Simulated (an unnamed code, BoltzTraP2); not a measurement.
# NaLiCl2 (invented, CuAu-ordered zincblende type): band edges, effective masses and transport, part 2 of 4

Wanted: the gap, valleys, effective masses and constant-relaxation-time transport of NaLiCl2 (invented, CuAu-ordered zincblende type).

unnamed code; DFT PBE, scalar-relativistic, plane waves, PAW.

So far, gap on the ground-state mesh (eV): step 2 (a first look on a coarse mesh) 5.36; step 3 (relaxing cell and atoms, k-mesh 6×6×4) 5.20.

## (4) Relaxing the structure

Band edges move by tens of meV for each per cent of volume, so cell and ions are relaxed before anything is read from the bands.

input.yaml reads:

```yaml
crystal:
  lattice:
    - [4.1444763125, 0.0, 0.0]
    - [0.0, 4.1444763125, 0.0]
    - [0.0, 0.0, 5.8388068156]
  atoms:
    - { symbol: Li, position: [0.0, 0.0, 0.0] }
    - { symbol: Na, position: [0.5, 0.5, 0.5] }
    - { symbol: Cl, position: [0.0, 0.5, 0.2138112051] }
    - { symbol: Cl, position: [0.5, 0.0, 0.7861887949] }
kpoints:
  mp_grid: { grid: [6, 6, 4] }
hamiltonian:
  xc: pbe
scf:
  occupations: { method: gaussian, width: 0.02 }
output:
  forces: true
  stress: true
  eigenvalues: true
  write_density: true
  write_potential: true
  elf: true
  volumetric_format: npy
relax:
  adjacent_minimum: "off"
  f_tol: 0.005
  max_steps: 80
  cell: { stress_tol: 0.05 }
```

Started as:

```sh
$ dft run input.yaml --threads 2 --pin off --max-ram 5120MiB --backend cpu --events-out ev --progress --plain --runs-dir out
```

Numbers of over 12 decimals in the logs are rounded to 6 here.

Output:

```text
[...]
Crystal: 4 atoms, lattice volume = 100.291 Å³
Basis set: ecut = 420 eV, 1923 PW (Γ), exchange–correlation on 60×60×80 points (8 copies of the dense FFT grid, shifted against one another)
Bands: 17, of which v1, the nominal top of the filled ones, is band 13 counted from 1 (12 counted from 0)
Symmetry: 8 space group operations
[...]
k-points: 30 of 144 (time reversal used)
[...]
SCF iter   1: F=—  HF=-3857.242690 eV  |F-HF|=—  |Δ(HF+E_count)|=         —  Δρ=4.33e-4  dr2=1.30e-4  ethr=1.77e-3  ⟨swp⟩=6.7  Hψ=2578  notcnv=0
[...]
SCF iter   6: F=-3857.242887 eV  HF=-3857.242887 eV  |F-HF|=2.90e-9  |Δ(HF+E_count)|=   9.88e-8  Δρ=1.57e-6  dr2=3.65e-9  ethr=2.39e-10  ⟨swp⟩=5.3  Hψ=3007  notcnv=0
SCF 1 converged in 6 iterations: F = -3857.242887 eV  dr2 = 3.65e-9
[...]
relax step   1: F+E_penalty+E_count = -3857.24288708 eV  Δ(F+E_penalty+E_count) = +0.000e0 eV  max|allowed force component| = 1.514e-2 eV/Å  Δτ_max = 0.0000 Å  P = +0.287 GPa  Ω = 100.291 Å³  (6 SCF iters, dr2 threshold 1.00e-7 eV, accepted)
Crystal: 4 atoms, lattice volume = 101.043 Å³
Basis set: ecut = 420 eV, 1947 PW (Γ), exchange–correlation on 60×60×80 points (8 copies of the dense FFT grid, shifted against one another)
[...]
SCF iter   4: F=-3857.244126 eV  HF=-3857.244126 eV  |F-HF|=2.04e-7  |Δ(HF+E_count)|=   8.00e-7  Δρ=1.03e-5  dr2=1.37e-7  ethr=1.54e-9  ⟨swp⟩=7.5  Hψ=3861  notcnv=0
SCF 2 converged in 4 iterations: F = -3857.244126 eV  dr2 = 1.37e-7
relax step   2: F+E_penalty+E_count = -3857.24412648 eV  Δ(F+E_penalty+E_count) = -1.239e-3 eV  max|allowed force component| = 1.852e-3 eV/Å  Δτ_max = 0.0019 Å  P = +0.124 GPa  Ω = 101.043 Å³  energy of the carried Pulay correction = -1.160e-5 eV  (4 SCF iters, dr2 threshold 4.00e-7 eV, accepted)
Crystal: 4 atoms, lattice volume = 101.810 Å³
Basis set: ecut = 420 eV, 1955 PW (Γ), exchange–correlation on 60×60×80 points (8 copies of the dense FFT grid, shifted against one another)
[...]
SCF iter   5: F=-3857.244698 eV  HF=-3857.244698 eV  |F-HF|=7.90e-9  |Δ(HF+E_count)|=   2.71e-7  Δρ=2.20e-6  dr2=6.38e-9  ethr=4.59e-10  ⟨swp⟩=9.3  Hψ=3477  notcnv=0
SCF 3 converged in 5 iterations: F = -3857.244698 eV  dr2 = 6.38e-9
relax step   3: F+E_penalty+E_count = -3857.24469847 eV  Δ(F+E_penalty+E_count) = -5.720e-4 eV  max|allowed force component| = 1.506e-3 eV/Å  Δτ_max = 0.0022 Å  P = -0.032 GPa  Ω = 101.810 Å³  energy of the carried Pulay correction = -2.335e-5 eV  (5 SCF iters, dr2 threshold 1.19e-7 eV, accepted)
[...]
relax step   4: F+E_penalty+E_count = -3857.24485066 eV  Δ(F+E_penalty+E_count) = -1.522e-4 eV  max|allowed force component| = 3.922e-3 eV/Å  Δτ_max = 0.0004 Å  P = -0.048 GPa  Ω = 101.871 Å³  energy of the carried Pulay correction = -2.429e-5 eV  (4 SCF iters, dr2 threshold 1.05e-8 eV, accepted)
[...]
relax step   5: F+E_penalty+E_count = -3857.24505801 eV  Δ(F+E_penalty+E_count) = -2.074e-4 eV  max|allowed force component| = 1.368e-3 eV/Å  Δτ_max = 0.0036 Å  P = -0.040 GPa  Ω = 101.804 Å³  energy of the carried Pulay correction = -2.326e-5 eV  (5 SCF iters, dr2 threshold 1.23e-8 eV, accepted)
[...]
SCF iter   6: F=-3857.245080 eV  HF=-3857.245080 eV  |F-HF|=1.96e-11  |Δ(HF+E_count)|=  2.16e-10  Δρ=9.62e-8  dr2=1.83e-11  ethr=1.00e-12  ⟨swp⟩=5.0  Hψ=2075  notcnv=0
SCF 6 converged in 6 iterations: F = -3857.245080 eV  dr2 = 1.83e-11
relax step   6: F+E_penalty+E_count = -3857.24507951 eV  Δ(F+E_penalty+E_count) = -2.150e-5 eV  max|allowed force component| = 1.363e-3 eV/Å  Δτ_max = 0.0000 Å  P = -0.039 GPa  Ω = 101.804 Å³  stress off target by 4.05e-2 GPa  SCF on the basis re-selected at this cell (its energy is not comparable with the rows above)  (6 SCF iters)
basis re-selected at this cell: Δ(F+E_penalty+E_count) = -2.150e-5 eV, ΔP = +0.000 GPa vs the last step (what re-selecting the basis moved, of the pressure what is left beyond the Pulay correction that the steps carried, after the strain that the cell walked since its last selection, with what the two solves' SCF thresholds leave and, on support functions, any second-order correction that the steps lacked; it is no m [...]
SCF converged after 6 iterations
Free energy (F): -3857.245080 eV
[...]
Internal energy: -3857.245080 eV  (E = F + TS)
E sigma→0 (E₀):  -3857.245080 eV
Fermi energy:    1.862086 eV
[...]
--- Forces (eV/Å), atoms counted from 1 ---
  atom   1  Li     0.00000000     0.00000000     0.00000000
  atom   2  Na     0.00000000     0.00000000     0.00000000
  atom   3  Cl     0.00000000     0.00000000    -0.00136279
  atom   4  Cl     0.00000000     0.00000000     0.00136279
  max |Σ_I F_I| component: 1.32e-16 eV/Å
--- Stress (GPa, compression-positive) ---
       -0.040455       0.000000       0.000000
        0.000000      -0.040455       0.000000
        0.000000       0.000000      -0.037262
  P = ⅓ Tr σ = -0.0394 GPa (-0.394 kbar)
--- Band table (eV; the first three rows and the last of 30) ---
  k-point 0: bands = [... 9 lower, -1.3596, -0.8065, -0.7100, -0.7100, 4.4341, 6.0283, 8.5437, 9.8622]
  k-point 1: bands = [... 9 lower, -1.3284, -1.0469, -0.7489, -0.7489, 4.9202, 6.1957, 8.7200, 9.3056]
  k-point 2: bands = [... 9 lower, -1.2926, -1.2926, -0.7924, -0.7924, 5.6125, 6.2896, 8.4842, 9.2254]
  k-point 29: bands = [... 9 lower, -1.6893, -1.3677, -1.3677, -1.3508, 7.1620, 7.1620, 8.6126, 9.3986]
--- Relaxed structure (5 steps of the walk, 5 accepted, 1 SCFs on fresh bases) ---
[...]
cell:  # Å, volume = 101.8036 Å³
    - [4.126982, 0.0, 0]
    - [0.0, 4.126982, 0.0]
    - [0, 0.0, 5.977202]
  atoms:
    - { symbol: Li, position: [0, 0.0, 0.0] }
    - { symbol: Na, position: [0.5, 0.5, 0.500000] }
    - { symbol: Cl, position: [0, 0.5, 0.214416] }
    - { symbol: Cl, position: [0.5, 0.0, 0.785584] }
```

It took 14 s on 2 threads of Arm Neoverse V2, shared host; peak memory 0.39 GiB.

Relaxation path:

```
step  energy less that of the first step (eV)  largest force component (eV/Å)  pressure (GPa)  volume (Å³)
   1                                   0.0000                          0.0151            0.29       100.29
   2                                  -0.0012                          0.0019            0.12       101.04
   3                                  -0.0018                          0.0015           -0.03       101.81
   4                                  -0.0020                          0.0039           -0.05       101.87
   5                                  -0.0022                          0.0014           -0.04       101.80
  6*                                  -0.0022                          0.0014           -0.04       101.80
```

Relaxation steps marked * repeat the geometry before them on a plane-wave basis chosen anew for their cell, so energy and pressure can jump there.

The run keeps the 8 symmetry operations that it works with, so distortions that break them were not tested.

```
conventional cell, symmetrised  before  after  change
                         a (Å)   4.144  4.127  -0.4 %
                         b (Å)   4.144  4.127  -0.4 %
                         c (Å)   5.839  5.977  +2.4 %
              volume (Å³/atom)   25.07  25.45  +1.5 %
```

The relaxed structure:

```cif
data_structure
_symmetry_space_group_name_H-M 'P 1'
_symmetry_Int_Tables_number 1
_cell_length_a 4.1270
_cell_length_b 4.1270
_cell_length_c 5.9772
_cell_angle_alpha 90.000
_cell_angle_beta 90.000
_cell_angle_gamma 90.000
_cell_volume 101.80
loop_
_atom_site_label
_atom_site_type_symbol
_atom_site_fract_x
_atom_site_fract_y
_atom_site_fract_z
_atom_site_occupancy
Li1 Li 0.00000 0.00000 0.00000 1
Na2 Na 0.50000 0.50000 0.50000 1
Cl3 Cl 0.00000 0.50000 0.21442 1
Cl4 Cl 0.50000 0.00000 0.78558 1
```

Numbers from this step:

* free energy: -3857.2451 eV
* pressure: -0.03939 GPa
* energy per atom: -964.3113 eV
* volume per atom: 25.45 Å³
* gap on the ground-state mesh: 5.144 eV
* direct gap on the ground-state mesh: 5.144 eV

Electrostatic potential energy in the ac plane at fractional y = 0.000, with atoms of Li and Cl within 0.2 Å of it. With pseudopotentials it is smooth inside the atoms' cores, unlike the true potential.

Values in eV, 20 rows by 14 columns, each cell a mean:
```
-30 -23  -7   1   3   3   0  -1   1   3   3   0 -13 -25
-16 -11  -1   2   1  -5 -16 -20 -12  -3   2   1  -4 -13
 -1   1   2   2  -6 -25 -41 -43 -37 -19  -1   2   2   0
  3   3   4   2 -12 -36 -43 -43 -42 -30  -3   3   4   3
  5   5   5   3 -11 -35 -43 -43 -42 -29  -3   4   5   5
  6   6   6   4  -5 -23 -40 -42 -35 -18   1   5   6   6
  6   6   6   5   3  -3 -14 -17 -10  -1   4   6   6   6
  6   6   6   6   5   3   1   0   2   4   5   6   6   6
  6   6   6   6   6   5   5   5   5   6   6   6   6   6
  6   6   6   6   6   6   5   5   5   6   6   6   6   6
  6   6   6   6   6   5   5   5   5   5   6   6   6   6
  6   6   6   6   6   5   5   5   5   5   6   6   6   6
  6   6   6   6   6   5   5   5   5   5   6   6   6   6
  6   6   6   6   6   6   5   5   5   6   6   6   6   6
  5   5   5   6   6   6   6   6   6   6   6   5   5   5
  4   4   5   5   5   6   6   6   6   6   5   5   4   4
  1   1   3   4   5   6   6   6   6   5   5   4   2   1
 -9  -5   1   3   5   5   6   6   6   5   4   2  -1  -6
-27 -20  -5   1   4   5   6   6   6   5   3   0 -11 -23
-37 -27  -9   0   4   5   5   5   5   5   3  -1 -17 -30
```
Columns run along a (4.1 Å; values clipped at the 3rd and 97th percentile), rows up along c (6.0 Å). Atoms in or near the plane, at fractional coordinates: Li at (0.00, 0.00), Cl at (0.50, 0.79).

ELF in the ac plane at fractional y = 0.000, with atoms of Li and Cl within 0.2 Å of it. It is the smooth field of the valence electrons, not physical close to the nuclei.

Values in units of 1e-1, 20 rows by 14 columns, each cell a mean:
```
9.4 7.1 0.7 2.1 7.1 8.1 8.3 8.3 8.3 7.9 5.5 1.2 2.5 8.3
4.7 2.0 0.9 5.1 8.4 8.7 8.7 8.6 8.7 8.7 7.7 3.7 0.5 2.8
0.1 0.3 3.9 7.7 8.8 8.7 7.6 7.0 8.2 8.8 8.6 7.1 1.9 0.2
0.2 1.3 5.9 8.0 8.7 8.3 5.1 3.5 6.7 8.5 8.6 7.8 4.0 0.8
0.3 1.6 5.9 7.8 8.6 8.2 5.2 3.7 6.7 8.4 8.4 7.5 4.2 1.0
0.3 1.3 5.1 7.3 8.4 8.5 7.7 7.3 8.1 8.5 8.1 6.9 3.6 0.8
0.2 0.8 3.8 6.2 7.8 8.4 8.6 8.7 8.6 8.3 7.3 5.7 2.4 0.5
0.1 0.4 2.4 4.8 6.8 7.7 8.3 8.4 8.1 7.6 6.1 4.2 1.4 0.3
0.1 0.1 0.9 2.3 4.6 5.9 6.8 6.9 6.5 5.6 3.7 1.9 0.4 0.1
0.0 0.1 0.2 0.7 2.1 3.4 4.6 4.8 4.2 3.1 1.5 0.5 0.1 0.0
0.0 0.0 0.1 0.1 0.3 0.7 1.4 1.5 1.1 0.6 0.2 0.1 0.0 0.0
0.1 0.1 0.1 0.0 0.1 0.1 0.3 0.3 0.2 0.1 0.1 0.0 0.1 0.1
0.1 0.1 0.1 0.1 0.0 0.0 0.0 0.0 0.0 0.0 0.1 0.1 0.1 0.1
0.2 0.1 0.1 0.1 0.1 0.0 0.0 0.0 0.0 0.0 0.1 0.1 0.1 0.2
0.2 0.2 0.2 0.1 0.1 0.0 0.0 0.0 0.0 0.1 0.1 0.1 0.2 0.2
0.2 0.2 0.2 0.1 0.1 0.1 0.0 0.0 0.0 0.1 0.1 0.1 0.2 0.2
0.1 0.1 0.1 0.1 0.1 0.1 0.2 0.2 0.1 0.1 0.1 0.1 0.1 0.1
1.8 0.7 0.1 0.1 0.2 0.4 0.8 0.9 0.6 0.3 0.1 0.1 0.2 1.1
9.4 7.2 0.7 0.1 1.2 2.6 3.7 4.0 3.4 2.2 0.6 0.1 2.7 8.2
9.8 9.3 1.6 0.4 3.6 5.7 6.6 6.7 6.3 5.4 2.1 0.2 4.6 9.5
```
Columns run along a (4.1 Å), rows up along c (6.0 Å). Atoms in or near the plane, at fractional coordinates: Li at (0.00, 0.00), Cl at (0.50, 0.79).

Valence density in the ac plane at fractional y = 0.000, with atoms of Li and Cl within 0.2 Å of it. It is the smooth field of the valence electrons, not physical close to the nuclei.

Ten steps, logarithmic in the rise over the least value, from '0' (0.0 e/Å³) to '9' (7.8 e/Å³), each cell a mean:
```
97212344432147
53123556543224
11235666664211
01235653664310
00235654664310
00124666654210
00123455543100
00012344331100
00001122210000
00000011100000
00000000000000
00000000000000
00000000000000
00000000000000
00000000000000
00000000000000
00000000000000
21000000000002
86100011100037
98311122211159
```
Columns run along a (4.1 Å), rows up along c (6.0 Å). Atoms in or near the plane, at fractional coordinates: Li at (0.00, 0.00), Cl at (0.50, 0.79).

## (5) Tighter thresholds

The runs that follow take small differences, which need a base closer to rest than an ordinary relaxation gives.

input.yaml reads:

```yaml
crystal:
  lattice:
    - [4.1269816698, 0.0, 0.0]
    - [0.0, 4.1269816698, 0.0]
    - [0.0, 0.0, 5.9772024304]
  atoms:
    - { symbol: Li, position: [0.0, 0.0, 0.0] }
    - { symbol: Na, position: [0.5, 0.5, 0.5] }
    - { symbol: Cl, position: [0.0, 0.5, 0.2144157955] }
    - { symbol: Cl, position: [0.5, 0.0, 0.7855842045] }
kpoints:
  mp_grid: { grid: [6, 6, 4] }
hamiltonian:
  xc: pbe
scf:
  occupations: { method: fixed }
output:
  forces: true
  stress: true
  eigenvalues: true
relax:
  adjacent_minimum: "off"
  f_tol: 0.001
  max_steps: 60
  cell: { stress_tol: 0.01 }
```

Output:

```text
[...]
Crystal: 4 atoms, lattice volume = 101.804 Å³
Basis set: ecut = 420 eV, 1955 PW (Γ), exchange–correlation on 60×60×80 points (8 copies of the dense FFT grid, shifted against one another)
Bands: 17, of which v1, the nominal top of the filled ones, is band 13 counted from 1 (12 counted from 0)
Symmetry: 8 space group operations
[...]
k-points: 30 of 144 (time reversal used)
[...]
--- Relaxed structure (3 steps of the walk, 3 accepted, 1 SCFs on fresh bases) ---
[...]
cell:  # Å, volume = 101.5995 Å³
    - [4.123931, 0.0, 0]
    - [0.0, 4.123931, 0.0]
    - [0, 0.0, 5.974048]
  atoms:
    - { symbol: Li, position: [0, 0.0, 0] }
    - { symbol: Na, position: [0.5, 0.5, 0.5] }
    - { symbol: Cl, position: [0, 0.5, 0.214329] }
    - { symbol: Cl, position: [0.5, 0.0, 0.785671] }
[key lines of the parts left out:]
SCF converged after 5 iterations
Free energy (F): -3857.245105 eV
Fermi energy:    -0.697890 eV
P = ⅓ Tr σ = 0.0002 GPa (0.002 kbar)
```

Wall time 9.1 s (2 threads); peak memory 0.39 GiB.

Little changed from the start: no atom moved by 0.005 Å and no cell edge by 0.1 %.

This step gave:

| Quantity | Value |
| --- | --- |
| pressure | 2.46e-4 GPa |
| volume per atom | 25.40 Å³ |
| gap on the ground-state mesh | 5.148 eV |
| direct gap on the ground-state mesh | 5.148 eV |

## (6) Bands over the whole zone

Transport needs the bands over the whole zone. They are solved at fixed density on 14×14×10 points, with empty bands.

input.yaml reads:

```yaml
crystal:
  lattice:
    - [4.123931453, 0.0, 0.0]
    - [0.0, 4.123931453, 0.0]
    - [0.0, 0.0, 5.9740480777]
  atoms:
    - { symbol: Li, position: [0.0, 0.0, 0.0] }
    - { symbol: Na, position: [0.5, 0.5, 0.5] }
    - { symbol: Cl, position: [0.0, 0.5, 0.2143288589] }
    - { symbol: Cl, position: [0.5, 0.0, 0.7856711411] }
kpoints:
  mp_grid: { grid: [6, 6, 4] }
  band_path:
    path:
      - [[0.0, 0.0, 0.0], [0.0, 0.5, 0.0], [0.5, 0.5, 0.0], [0.0, 0.0, 0.0], [0.0, 0.0, 0.5], [0.0, 0.5, 0.5], [0.5, 0.5, 0.5], [0.0, 0.0, 0.5]]
      - [[0.0, 0.5, 0.0], [0.0, 0.5, 0.5]]
      - [[0.5, 0.5, 0.0], [0.5, 0.5, 0.5]]
    npoints: 8
hamiltonian:
  xc: pbe
scf:
  occupations: { method: gaussian, width: 0.01 }
  n_extra_bands: 10
output:
  eigenvalues: true
  boltztrap: { nscf_kmesh: [14, 14, 10] }
checkpoint:
  read: start.run
  write: ck
  compress: false
  write_wavefunctions: false
  write_every: 100000
```

Output:

```text
Warning: checkpoint.read: basis.xc_grid differs: saved 2, current 1 (points along each axis for each point of the dense box; where the key is left out runs that use forces, runs that use the stress, dielectric runs by a finite field, finite-displacement phonons, runs of phonons.displacement_patterns under a GGA or a meta-GGA, phonons by method: dfpt, dielectric runs by the response, runs on support functions, runs on [...]
[...]
Crystal: 4 atoms, lattice volume = 101.600 Å³
Basis set: ecut = 420 eV, 1939 PW (Γ)
Bands: 23, of which v1, the nominal top of the filled ones, is band 13 counted from 1 (12 counted from 0)
Symmetry: 8 space group operations
[...]
k-points: 30 of 144 (time reversal used)
[...]
SCF iter   2: F=-3857.245089 eV  HF=-3857.245089 eV  |F-HF|=2.60e-9  |Δ(HF+E_count)|=   1.32e-8  Δρ=7.99e-7  dr2=1.91e-10  ethr=3.28e-12  ⟨swp⟩=4.2  Hψ=1931  notcnv=0
SCF 1 converged in 2 iterations: F = -3857.245089 eV  dr2 = 1.91e-10
[...]
NSCF: frozen V_eff on 75 k-points
[...]
SCF converged after 2 iterations
Free energy (F): -3857.245089 eV
[...]
Internal energy: -3857.245089 eV  (E = F + TS)
E sigma→0 (E₀):  -3857.245089 eV
Fermi energy:    1.876396 eV
[...]
--- Band table (eV; the first three rows and the last of 30) ---
  k-point 0: bands = [... 9 lower, -1.3499, -0.7951, -0.6979, -0.6979, 4.4507, 6.0407, 8.5588, 9.8793, ... 6 higher]
  k-point 1: bands = [... 9 lower, -1.3187, -1.0362, -0.7368, -0.7368, 4.9374, 6.2096, 8.7351, 9.3235, ... 6 higher]
  k-point 2: bands = [... 9 lower, -1.2829, -1.2829, -0.7803, -0.7803, 5.6294, 6.3084, 8.4980, 9.2410, ... 6 higher]
  k-point 29: bands = [... 9 lower, -1.6805, -1.3582, -1.3582, -1.3404, 7.1761, 7.1761, 8.6274, 9.4214, ... 6 higher]
```

The job ended after 19 s (2 threads; peak memory 0.47 GiB).

Numbers from this step:

```
gap on the ground-state mesh        : 5.149 eV
direct gap on the ground-state mesh : 5.149 eV
```

Electronic bands along the path, in eV, zero at the Fermi level of the run; v1 is the highest filled band, c1 the lowest empty one:

```
    point     v4     v3     v2     v1    c1    c2    c3    c4
        Γ  -3.23  -2.67  -2.57  -2.57  2.57  4.16  6.68  8.00
  halfway  -3.12  -3.10  -2.76  -2.60  3.48  4.94  6.87  7.70
        X  -3.16  -3.12  -2.98  -2.65  5.17  5.31  6.26  6.82
  halfway  -3.32  -3.21  -3.07  -2.83  4.70  4.81  6.85  7.19
        M  -3.32  -3.17  -3.17  -2.92  4.30  4.30  6.26  6.72
  halfway  -3.41  -3.27  -2.88  -2.73  3.97  5.34  7.08  7.48
        Γ  -3.23  -2.67  -2.57  -2.57  2.57  4.16  6.68  8.00
  halfway  -3.19  -2.91  -2.61  -2.61  3.06  4.33  6.86  7.45
        Z  -3.16  -3.16  -2.66  -2.66  3.75  4.43  6.62  7.37
  halfway  -3.08  -2.92  -2.75  -2.65  4.19  5.17  6.75  6.92
        R  -2.98  -2.83  -2.74  -2.65  4.90  5.16  6.93  7.05
  halfway  -3.36  -3.08  -2.96  -2.83  5.59  5.85  5.95  6.17
        A  -3.56  -3.23  -3.23  -3.22  5.30  5.30  6.75  7.54
  halfway  -3.43  -3.08  -2.84  -2.69  4.75  5.73  6.62  6.93
        Z  -3.16  -3.16  -2.66  -2.66  3.75  4.43  6.62  7.37
jump to X  -3.16  -3.12  -2.98  -2.65  5.17  5.31  6.26  6.82
  halfway  -2.98  -2.96  -2.92  -2.65  5.03  5.26  6.52  6.74
        R  -2.98  -2.83  -2.74  -2.65  4.90  5.16  6.93  7.05
jump to M  -3.32  -3.17  -3.17  -2.92  4.30  4.30  6.26  6.72
  halfway  -3.41  -3.21  -3.21  -3.04  4.71  4.71  6.48  7.02
        A  -3.56  -3.23  -3.23  -3.22  5.30  5.30  6.75  7.54
```

The electronic bands as a text plot (rows in eV, shown from -4.1 to 6.2 only):

```
    6.0 |     +                             +    +
    5.5 |    ++          ++           ++  +++++ ++++++
    5.1 |   +  +++      +  +         +  +++    +  +      ++++  ++
    4.7 |  +  +  +++   +    +      ++  ++          +  ++      +
    4.2 |++  +      +++++    ++++++   +             ++  +    +
    3.8 |                ++       ++++                +++
    3.4 |   +              +     +
    3.0 | ++                +   +
    2.5 |+                   +++
    2.1 |
    1.7 |
    1.2 |
    0.8 |
    0.4 |
    0.0 |
   -0.5 |
   -0.9 |
   -1.3 |
   -1.8 |
   -2.2 |
   -2.6 |*********      ********************      ***********
   -3.0 |********************************************************
   -3.5 |*****    ************   *****      *************    ****
   -3.9 |****************   *****    *****************   ********
         Γ     X     M        Γ   Z      R     A       Z|X R|M  A
```

On this path the gap is direct, 5.15 eV, with the valence top at Γ and the conduction bottom at Γ.

(Continued in part 3 of 4.)

[Launcher and loader lines and one remark on files are left out of these logs.]

[Logs are printed without paths, hosts, clocks, repeated set-up lines and the standing remarks that a program may print on its own settings, such as how far it seeks lower states.]

[Hosts, paths, dates, database ids (printed as entryN), source tags and the programs' standing remarks are cut or masked in the printed files.]
